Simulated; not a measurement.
Entries from a set of simulations; values are calculated unless marked as measured.

```json
{"subject": "Mg2C (model cell, started as antifluorite): from the cell to its phonons", "lattice_ang": [[-0.0, 2.6786, 2.6786], [2.6786, -0.0, 2.6786], [2.6786, 2.6786, -0.0]], "atoms": [["C", 0.0, 1.0, 0.0], ["Mg", 0.25, 0.25, 0.25], ["Mg", 0.75, 0.75, 0.75]], "method": "DFT LDA, scalar-relativistic, plane waves, PAW", "program": "unnamed code", "settings_of_one_run": "cutoff 420 eV, 8×8×8 k-mesh, 4×4×4 q-mesh, fixed occupations", "cost": "1 run, 1.8 min in all on 4 threads of Arm Neoverse V2, shared host (the runs of this entry)", "notes": "The structure was built from a prototype and need not be the compound’s stable phase. The program’s warnings: field response mesh resolution and phonon interpolation lacks quadrupole term. With the field response the log warns that the k mesh is coarse for the force constants too, so the frequencies may not be converged. The program warns that the interpolation holds no quadrupole term, so branches close to Γ can be off in this crystal. The starting cell was built on a prototype and not taken from a measurement, so the phase need not exist. With the macroscopic field of the longitudinal modes the top of the zone-centre spectrum lies at 582 cm⁻¹, against 421 cm⁻¹ without it. These are harmonic frequencies at zero temperature: anharmonic shifts, linewidths and thermal expansion are left out.", "results": {"space_group_within_0p01_a": "Fm-3m", "volume_per_atom": "12.8 Å³", "gap_on_the_k_mesh": "0.766 eV", "highest_optical_mode_at_the_zone_centre_no_lo_to_term": "421 cm⁻¹", "top_of_the_zone_centre_spectrum_with_the_field": "582 cm⁻¹", "lowest_optical_zone_centre_mode": "383 cm⁻¹", "mean_high_frequency_dielectric_constant": "8.40", "mean_static_dielectric_constant": "16.1", "largest_born_charge_third_of_the_trace": "-3.20 e", "lowest_mode_on_the_q_mesh_acoustic_modes_at_gamma_apart": "84.8 cm⁻¹", "highest_frequency_on_the_path_or_at_a_solved_wavevector": "582 cm⁻¹", "zero_point_energy_per_atom": "64.4 meV", "heat_capacity_at_300_k": "19.6 J/(mol atoms K)", "vibrational_entropy_at_300_k": "17.4 J/(mol atoms K)", "debye_temperature_second_moment": "684 K", "imaginary_modes_on_the_4x4x4_q_mesh": "none"}}
```

[Logs are printed without paths, hosts, clocks, repeated set-up lines and the standing remarks that a program may print on its own settings, such as how far it seeks lower states.]

[Hosts, paths, dates, database ids (printed as entryN), source tags and the programs' standing remarks are cut or masked in the printed files.]
